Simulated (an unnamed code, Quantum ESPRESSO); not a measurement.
# 1T-BiTeBr, 2 layers, AA stacking: the dipole at a withheld member of a series

Method. Quantum ESPRESSO 7.5, PBE, GBRV ultrasoft. Cell and atoms are relaxed without a field with a D3(BJ) correction and then held. Sawtooth field with dipole correction, 17 Å of vacuum in the starting cell, Fermi-Dirac smearing of 0.002 Ry; bands along a path at each field. The series steps the field along the normal.

```
field along the normal  dipole (e Å)
                 0 V/Å         0.136
              0.05 V/Å         0.186
               0.1 V/Å         0.235
               0.3 V/Å         0.433
               0.4 V/Å         0.532
```

**Question.** What is the dipole at 0.2 V/Å?

**Worked estimate.** The rows at 0.1 V/Å and 0.3 V/Å give a slope of (0.433 − (0.235))/(0.3 − (0.1)) = 0.99, so a straight line gives 0.334 e Å. A parabola through these and the row at 0.05 V/Å gives 0.334 e Å.

**Check.** 0.334 e Å. The line misses by 0.000 and the parabola by 0.000 e Å. Both misses are under 5 % of the step from the nearer row.

**Limits.** Ions are held; semilocal gaps are too small; in strong fields empty levels can belong to the vacuum; one stacking. Members without a usable value, or on the other side of zero field or charge, are not listed.

Wall times in the study that this comes from, which may hold more runs than are used here (PBE, BiTeBr, 6 atoms), all on 4 MPI ranks of Arm Neoverse V1, shared host:

| program | run | k-mesh | cutoff | runs | wall time |
| --- | --- | --- | --- | --- | --- |
| Quantum ESPRESSO's pw.x | SCF | 6×6×1 | 40 Ry | 11 | 63 s to 2.2 min each |
| Quantum ESPRESSO's pp.x | post-processing | – | – | 11 | 1.4 s each |
| Quantum ESPRESSO's pw.x | bands at fixed density | – | 40 Ry | 11 | 54 to 61 s each |

Each time is that of one step. Some steps read the files of earlier runs, which need not all be listed here.

[Logs are printed without paths, hosts, clocks, repeated set-up lines and the standing remarks that a program may print on its own settings, such as how far it seeks lower states.]
